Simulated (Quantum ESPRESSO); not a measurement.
# Carriers in Na3SBr (invented, antiperovskite type), part 2 of 6

Wanted: the gap, valleys, effective masses and constant-relaxation-time transport of Na3SBr (invented, antiperovskite type).

Quantum ESPRESSO 7.5; DFT LDA, scalar-relativistic, plane waves, GBRV ultrasoft pseudopotentials.

So far, gap on the ground-state mesh (eV): step 2 (a first look on a coarse mesh) 1.94.

### 3. Relaxation

Band edges move by tens of meV for each per cent of volume, so cell and ions are relaxed before anything is read from the bands.

relax.in reads:

```
&CONTROL
  calculation   = 'vc-relax'
  prefix        = 'x'
  outdir        = './tmp'
  pseudo_dir    = './pseudo'
  tprnfor       = .true.
  tstress       = .true.
  forc_conv_thr = 2.0d-05
  etot_conv_thr = 1.0d-07
  nstep         = 40
/
&SYSTEM
  ibrav       = 0
  nat         = 5
  ntyp        = 3
  ecutwfc     = 45.0
  ecutrho     = 270.0
  occupations = 'fixed'
  nbnd        = 22
/
&ELECTRONS
  conv_thr         = 1.0d-11
  mixing_beta      = 0.7
  electron_maxstep = 100
/
&IONS
/
&CELL
  press_conv_thr = 0.1
/
ATOMIC_SPECIES
 Br     79.9040  Br.upf
 S      32.0600  S.upf
 Na     22.9898  Na.upf
CELL_PARAMETERS angstrom
     5.720000000    0.000000000    0.000000000
     0.000000000    5.720000000    0.000000000
     0.000000000    0.000000000    5.720000000
ATOMIC_POSITIONS crystal
 Br     0.000000000   0.000000000   0.000000000
 S      0.500000000   0.500000000   0.500000000
 Na     0.500000000   0.500000000   0.000000000
 Na     0.500000000   0.000000000   0.500000000
 Na     0.000000000   0.500000000   0.500000000
K_POINTS automatic
 4 4 4 0 0 0
```

On the command line:

```sh
$ OMP_NUM_THREADS=1 mpirun -n 4 pw.x -nk 4 -in relax.in > relax.out
```

What it wrote:

```text
[banner, memory and clock lines left out]
Program PWSCF v.7.5

     Message from routine setup:
     using ibrav=0 with symmetry is DISCOURAGED, use correct ibrav instead

     G-vector sticks info

     bravais-lattice index     =            0
     lattice parameter (alat)  =      10.8092  a.u.
     unit-cell volume          =    1262.9457 (a.u.)^3
     number of atoms/cell      =            5
     number of atomic types    =            3
     number of electrons       =        40.00
     number of Kohn-Sham states=           22
     kinetic-energy cutoff     =      45.0000  Ry
     charge density cutoff     =     270.0000  Ry
     scf convergence threshold =      1.0E-11
     mixing beta               =       0.7000
     number of iterations used =            8  plain     mixing
     energy convergence thresh.=      1.0E-07
     force convergence thresh. =      2.0E-05
     press convergence thresh. =      1.0E-01
     Exchange-correlation=  SLA  PZ   NOGX NOGC
                           (   1   1   0   0   0   0   0)
     nstep                     =           40

     celldm(1)=  10.809233  celldm(2)=   0.000000  celldm(3)=   0.000000
     celldm(4)=   0.000000  celldm(5)=   0.000000  celldm(6)=   0.000000

     crystal axes: (cart. coord. in units of alat)
               a(1) = (   1.000000   0.000000   0.000000 )
               a(2) = (   0.000000   1.000000   0.000000 )
               a(3) = (   0.000000   0.000000   1.000000 )

     reciprocal axes: (cart. coord. in units 2 pi/alat)
               b(1) = (  1.000000  0.000000  0.000000 )
               b(2) = (  0.000000  1.000000  0.000000 )
               b(3) = (  0.000000  0.000000  1.000000 )

     PseudoPot. # 1 for Br read from file:
     ./pseudo/Br.upf
     Pseudo is Ultrasoft + core correction, Zval =  7.0
     Using radial grid of  879 points,  6 beta functions with:
                l(1) =   0
                l(2) =   0
                l(3) =   1
                l(4) =   1
                l(5) =   2
                l(6) =   2
     Q(r) pseudized with  8 coefficients,  rinner =    1.100   1.100   1.100
                                                       1.100   1.100

     PseudoPot. # 2 for S  read from file:
     ./pseudo/S.upf
     Pseudo is Ultrasoft + core correction, Zval =  6.0
     Using radial grid of  907 points,  6 beta functions with:
                l(1) =   0
                l(2) =   0
                l(3) =   1
                l(4) =   1
                l(5) =   2
                l(6) =   2
     Q(r) pseudized with  8 coefficients,  rinner =    1.300   1.300   1.300
                                                       1.300   1.300

     PseudoPot. # 3 for Na read from file:
     ./pseudo/Na.upf
     Pseudo is Ultrasoft, Zval =  9.0
     Using radial grid of  819 points,  5 beta functions with:
                l(1) =   0
                l(2) =   0
                l(3) =   1
                l(4) =   1
[...]
Q(r) pseudized with  8 coefficients,  rinner =    1.250   1.250   1.250
                                                       1.250   1.250

     atomic species   valence    mass     pseudopotential
     Br                7.00    79.90400     Br( 1.00)
     S                 6.00    32.06000     S ( 1.00)
     Na                9.00    22.98980     Na( 1.00)

     48 Sym. Ops., with inversion, found

   Cartesian axes

     site n.     atom                  positions (alat units)
         1        Br     tau(   1) = (   0.0000000   0.0000000   0.0000000  )
         2        S      tau(   2) = (   0.5000000   0.5000000   0.5000000  )
         3        Na     tau(   3) = (   0.5000000   0.5000000   0.0000000  )
         4        Na     tau(   4) = (   0.5000000   0.0000000   0.5000000  )
         5        Na     tau(   5) = (   0.0000000   0.5000000   0.5000000  )

     number of k points=    10
                       cart. coord. in units 2pi/alat
        k(    1) = (   0.0000000   0.0000000   0.0000000), wk =   0.0312500
        k(    2) = (   0.0000000   0.0000000   0.2500000), wk =   0.1875000
        k(    3) = (   0.0000000   0.0000000  -0.5000000), wk =   0.0937500
        k(    4) = (   0.0000000   0.2500000   0.2500000), wk =   0.3750000
        k(    5) = (   0.0000000   0.2500000  -0.5000000), wk =   0.3750000
        k(    6) = (   0.0000000  -0.5000000  -0.5000000), wk =   0.0937500
        k(    7) = (   0.2500000   0.2500000   0.2500000), wk =   0.2500000
        k(    8) = (   0.2500000   0.2500000  -0.5000000), wk =   0.3750000
        k(    9) = (   0.2500000  -0.5000000  -0.5000000), wk =   0.1875000
        k(   10) = (  -0.5000000  -0.5000000  -0.5000000), wk =   0.0312500

     Dense  grid:    94533 G-vectors     FFT dimensions: (  60,  60,  60)

     Smooth grid:    51483 G-vectors     FFT dimensions: (  48,  48,  48)

     Initial potential from superposition of free atoms

     starting charge      39.9834, renormalised to      40.0000
     Starting wfcs are   23 randomized atomic wfcs

     per-process dynamical memory:    75.4 Mb

     Self-consistent Calculation

     iteration #  1     ecut=    45.00 Ry     beta= 0.70
     Davidson diagonalization with overlap
     ethr =  1.00E-02,  avg # of iterations =  2.4

     total energy              =    -356.21469567 Ry
     estimated scf accuracy    <       0.41900133 Ry

     iteration #  2     ecut=    45.00 Ry     beta= 0.70
     Davidson diagonalization with overlap
     ethr =  1.05E-03,  avg # of iterations =  3.2

     total energy              =    -356.31491334 Ry
     estimated scf accuracy    <       0.40255519 Ry

     iteration #  3     ecut=    45.00 Ry     beta= 0.70
     Davidson diagonalization with overlap
     ethr =  1.01E-03,  avg # of iterations =  2.2

     total energy              =    -356.39464978 Ry
     estimated scf accuracy    <       0.01157164 Ry

     iteration #  4     ecut=    45.00 Ry     beta= 0.70
     Davidson diagonalization with overlap
     ethr =  2.89E-05,  avg # of iterations =  7.0

     total energy              =    -356.39854367 Ry
     estimated scf accuracy    <       0.00174106 Ry

     iteration #  5     ecut=    45.00 Ry     beta= 0.70
     Davidson diagonalization with overlap
     ethr =  4.35E-06,  avg # of iterations =  3.3

     total energy              =    -356.39863496 Ry
     estimated scf accuracy    <       0.00018820 Ry

     iteration #  6     ecut=    45.00 Ry     beta= 0.70
     Davidson diagonalization with overlap
     ethr =  4.71E-07,  avg # of iterations =  3.4

     total energy              =    -356.39867588 Ry
     estimated scf accuracy    <       0.00000623 Ry

[...]
PseudoPot. # 2 for S  read from file:
     ./pseudo/S.upf
     Pseudo is Ultrasoft + core correction, Zval =  6.0
     Using radial grid of  907 points,  6 beta functions with:
[...]
l(4) =   1
                l(5) =   2
                l(6) =   2
     Q(r) pseudized with  8 coefficients,  rinner =    1.300   1.300   1.300
                                                       1.300   1.300

     PseudoPot. # 3 for Na read from file:
     ./pseudo/Na.upf
     Pseudo is Ultrasoft, Zval =  9.0
     Using radial grid of  819 points,  5 beta functions with:
                l(1) =   0
                l(2) =   0
                l(3) =   1
                l(4) =   1
                l(5) =   2
     Q(r) pseudized with  8 coefficients,  rinner =    1.250   1.250   1.250
                                                       1.250   1.250

     atomic species   valence    mass     pseudopotential
     Br                7.00    79.90400     Br( 1.00)
     S                 6.00    32.06000     S ( 1.00)
     Na                9.00    22.98980     Na( 1.00)

     48 Sym. Ops., with inversion, found

   Cartesian axes

     site n.     atom                  positions (alat units)
         1        Br     tau(   1) = (   0.0000000   0.0000000   0.0000000  )
         2        S      tau(   2) = (   0.4462934   0.4462934   0.4462934  )
         3        Na     tau(   3) = (   0.4462934   0.4462934   0.0000000  )
         4        Na     tau(   4) = (   0.4462934   0.0000000   0.4462934  )
         5        Na     tau(   5) = (   0.0000000   0.4462934   0.4462934  )

     number of k points=    10
                       cart. coord. in units 2pi/alat
        k(    1) = (   0.0000000   0.0000000   0.0000000), wk =   0.0312500
        k(    2) = (   0.0000000   0.0000000   0.2800848), wk =   0.1875000
        k(    3) = (   0.0000000   0.0000000  -0.5601696), wk =   0.0937500
        k(    4) = (   0.0000000   0.2800848   0.2800848), wk =   0.3750000
        k(    5) = (   0.0000000   0.2800848  -0.5601696), wk =   0.3750000
        k(    6) = (   0.0000000  -0.5601696  -0.5601696), wk =   0.0937500
        k(    7) = (   0.2800848   0.2800848   0.2800848), wk =   0.2500000
        k(    8) = (   0.2800848   0.2800848  -0.5601696), wk =   0.3750000
        k(    9) = (   0.2800848  -0.5601696  -0.5601696), wk =   0.1875000
        k(   10) = (  -0.5601696  -0.5601696  -0.5601696), wk =   0.0312500

     Dense  grid:    67283 G-vectors     FFT dimensions: (  54,  54,  54)

     Smooth grid:    36449 G-vectors     FFT dimensions: (  45,  45,  45)

     Initial potential from superposition of free atoms

     starting charge      39.9834, renormalised to      40.0000
     Starting wfcs are   23 randomized atomic wfcs

     per-process dynamical memory:    59.3 Mb

     Self-consistent Calculation

[...]
total energy              =    -356.46262065 Ry
[...]
iteration #  7     ecut=    45.00 Ry     beta= 0.70
     Davidson diagonalization with overlap
     ethr =  3.90E-09,  avg # of iterations =  2.9

     total energy              =    -356.46262116 Ry
     estimated scf accuracy    <       0.00000036 Ry

     iteration #  8     ecut=    45.00 Ry     beta= 0.70
     Davidson diagonalization with overlap
     ethr =  9.00E-10,  avg # of iterations =  2.2

     total energy              =    -356.46262116 Ry
     estimated scf accuracy    <       0.00000007 Ry

     iteration #  9     ecut=    45.00 Ry     beta= 0.70
     Davidson diagonalization with overlap
     ethr =  1.72E-10,  avg # of iterations =  3.7

     total energy              =    -356.46262118 Ry
     estimated scf accuracy    <          1.2E-09 Ry

     iteration # 10     ecut=    45.00 Ry     beta= 0.70
     Davidson diagonalization with overlap
     ethr =  2.92E-12,  avg # of iterations =  5.8

     total energy              =    -356.46262118 Ry
     estimated scf accuracy    <          6.9E-11 Ry

     iteration # 11     ecut=    45.00 Ry     beta= 0.70
     Davidson diagonalization with overlap
     ethr =  1.74E-13,  avg # of iterations =  3.7

     total energy              =    -356.46262118 Ry
     estimated scf accuracy    <          6.5E-12 Ry

     iteration # 12     ecut=    45.00 Ry     beta= 0.70
     Davidson diagonalization with overlap
     ethr =  1.00E-13,  avg # of iterations =  2.0

     total energy              =    -356.46262118 Ry
     estimated scf accuracy    <          1.1E-13 Ry

     iteration # 13     ecut=    45.00 Ry     beta= 0.70
     Davidson diagonalization with overlap
     ethr =  1.00E-13,  avg # of iterations =  1.0

     total energy              =    -356.46262118 Ry
     estimated scf accuracy    <          1.1E-13 Ry

     iteration # 14     ecut=    45.00 Ry     beta= 0.70
     Davidson diagonalization with overlap
     ethr =  1.00E-13,  avg # of iterations =  1.0

     End of self-consistent calculation

          k = 0.0000 0.0000 0.0000 (  4625 PWs)   bands (ev):

[...]
k = 0.0000 0.0000 0.2801 (  4609 PWs)   bands (ev):

[...]
k = 0.0000 0.0000-0.5602 (  4524 PWs)   bands (ev):

[...]
k = 0.0000 0.2801 0.2801 (  4571 PWs)   bands (ev):

[...]
k = 0.0000 0.2801-0.5602 (  4560 PWs)   bands (ev):

[...]
k = 0.0000-0.5602-0.5602 (  4540 PWs)   bands (ev):

[...]
-0.0176   0.8570   0.8570   0.9024   5.2755   5.9809

          k = 0.2801 0.2801 0.2801 (  4569 PWs)   bands (ev):

   -48.4564 -48.4545 -48.4545 -21.0002 -20.9950 -20.9950 -20.9814 -20.9814
   -20.9780 -20.9661 -20.9259 -20.9259 -11.9755  -8.6508  -0.4880  -0.4663
    -0.4663   0.7269   0.7812   0.7812   5.4508   7.1521

          k = 0.2801 0.2801-0.5602 (  4590 PWs)   bands (ev):

   -48.4558 -48.4552 -48.4545 -20.9994 -20.9976 -20.9970 -20.9805 -20.9772
   -20.9766 -20.9756 -20.9267 -20.9212 -11.9681  -8.6068  -0.7140  -0.6069
    -0.2704   0.5441   0.6672   0.8711   5.9930   6.5812

          k = 0.2801-0.5602-0.5602 (  4588 PWs)   bands (ev):

   -48.4552 -48.4552 -48.4552 -21.0031 -20.9983 -20.9983 -20.9885 -20.9764
   -20.9764 -20.9720 -20.9251 -20.9164 -11.9618  -8.5611  -0.7273  -0.7273
    -0.2506   0.5617   0.6115   0.6115   6.0976   6.7709

          k =-0.5602-0.5602-0.5602 (  4632 PWs)   bands (ev):

   -48.4552 -48.4552 -48.4552 -21.0030 -21.0030 -21.0030 -20.9997 -20.9720
   -20.9720 -20.9720 -20.9164 -20.9164 -11.9563  -8.5164  -0.4529  -0.4529
    -0.4529   0.2666   0.2666   0.2666   7.2788   7.2788

     highest occupied, lowest unoccupied level (ev):     1.0911    3.4944

!    total energy              =    -356.46262118 Ry
     estimated scf accuracy    <          1.6E-14 Ry

     The total energy is the sum of the following terms:
     one-electron contribution =    -260.06926865 Ry
     hartree contribution      =     138.70896272 Ry
     xc contribution           =     -76.27680927 Ry
     ewald contribution        =    -158.82550599 Ry

     convergence has been achieved in  14 iterations

     Forces acting on atoms (cartesian axes, Ry/au):

     atom    1 type  1   force =     0.00000000    0.00000000    0.00000000
     atom    2 type  2   force =     0.00000000    0.00000000    0.00000000
     atom    3 type  3   force =     0.00000000    0.00000000    0.00000000
     atom    4 type  3   force =     0.00000000    0.00000000    0.00000000
     atom    5 type  3   force =     0.00000000    0.00000000    0.00000000

     Total force =     0.000000     Total SCF correction =     0.000000

     Computing stress (Cartesian axis) and pressure

          total   stress  (Ry/bohr**3)                   (kbar)     P=       -0.31
  -0.00000210   0.00000000   0.00000000           -0.31        0.00        0.00
   0.00000000  -0.00000210   0.00000000            0.00       -0.31        0.00
   0.00000000   0.00000000  -0.00000210            0.00        0.00       -0.31

     XML data file, charge density, pseudopotentials, collected wavefunctions
```

Wall time 2.2 min (4 MPI ranks of Intel Xeon Platinum 8488C (Sapphire Rapids), shared host); peak memory 0.19 GiB; 8.8 min of CPU time.

The steps of the relaxation:

| step | energy less that of the first step (eV) | largest force (eV/Å) | volume (Å³) |
| --- | --- | --- | --- |
| 1 | 0.0000 | 0.0000 | 187.15 |
| 2 | -0.0866 | 0.0000 | 183.50 |
| 3 | -0.2116 | 0.0000 | 178.12 |
| 4 | -0.3850 | 0.0000 | 170.25 |
| 5 | -0.6084 | 0.0000 | 158.89 |
| 6 | -0.8299 | 0.0000 | 142.81 |
| 7 | -0.8686 | 0.0000 | 129.69 |
| 8 | -0.8754 | 0.0000 | 133.50 |
| 9 | -0.8755 | 0.0000 | 133.11 |
| 10 | -0.8755 | 0.0000 | 133.09 |
| 11 | -0.8699 | 0.0000 | 133.09 |

| conventional cell, symmetrised | before | after | change |
| --- | --- | --- | --- |
| a (Å) | 5.720 | 5.106 | -10.7 % |
| b (Å) | 5.720 | 5.106 | -10.7 % |
| c (Å) | 5.720 | 5.106 | -10.7 % |
| volume (Å³/atom) | 37.43 | 26.62 | -28.9 % |

Numbers from this step:

- free energy: -4849.9210 eV
- energy per atom: -969.9842 eV
- volume per atom: 26.62 Å³
- pressure: -0.031 GPa
- gap on the ground-state mesh: 2.403 eV

The cell shrank by 28.9 % in volume.

[end of part 2 of 6]

[Launcher and loader lines and one remark on files are left out of these logs.]

[Logs are printed without paths, hosts, clocks, repeated set-up lines and the standing remarks that a program may print on its own settings, such as how far it seeks lower states.]

[Hosts, paths, dates, database ids (printed as entryN), source tags and the programs' standing remarks are cut or masked in the printed files.]
